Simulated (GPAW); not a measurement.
Computed results, one entry a study. Some values are withheld and marked by numbers in brackets.

## 1T-MnS2 monolayer in an electric field

The cell holds 3 atoms: 2 S and 1 Mn. Its edges and angles: a = 3.344 Å, b = 3.344 Å, c = 20.648 Å, α = 90.0°, β = 90.0°, γ = 120.0°. Vacuum lies along c.

```
method                                         : GPAW, PAW setups; slab in vacuum (and 2 further levels or steps)
program                                        : GPAW 26.7.0
settings of one run                            : mode pw, cutoff 400 eV, PBE, k mesh (12, 12), fermi-dirac smearing, smearing width 0.05 eV, nbands 160, dipole on, probe 6.8 Å, vac 9 Å, collinear spin, starting moments 0 4 0 μB
cost                                           : 9 runs, 24 min in all on 1 thread of Intel Xeon Platinum 8488C (Sapphire Rapids), shared host (the runs of this entry)
notes                                          : One magnetic start was tried; another order may lie lower. The layer’s cell and atoms come from the relaxation; spin-orbit coupling and temperature are left out.
work function, both faces                      : 5.74 eV
dipole along the normal                        : -1.8e-4 e Å
induced dipole per field                       : [1]
out-of-plane polarisability per area, α/(ε0 A) : 4.70 Å
```

Fill in the bracketed values.

[1] induced dipole per field (1T-MnS2 monolayer): 0.251 e Å per V/Å. The field induces 0.251 e Å per V/Å, a polarisable thickness α/(ε0 A) of 4.70 Å beside 2.65 Å between the outermost nuclei. A perfect conductor would give the distance between its two image planes; a dielectric of thickness t gives t(1 - 1/ε).

[Logs are printed without paths, hosts, clocks, repeated set-up lines and the standing remarks that a program may print on its own settings, such as how far it seeks lower states.]

[Hosts, paths, dates, database ids (printed as entryN), source tags and the programs' standing remarks are cut or masked in the printed files.]
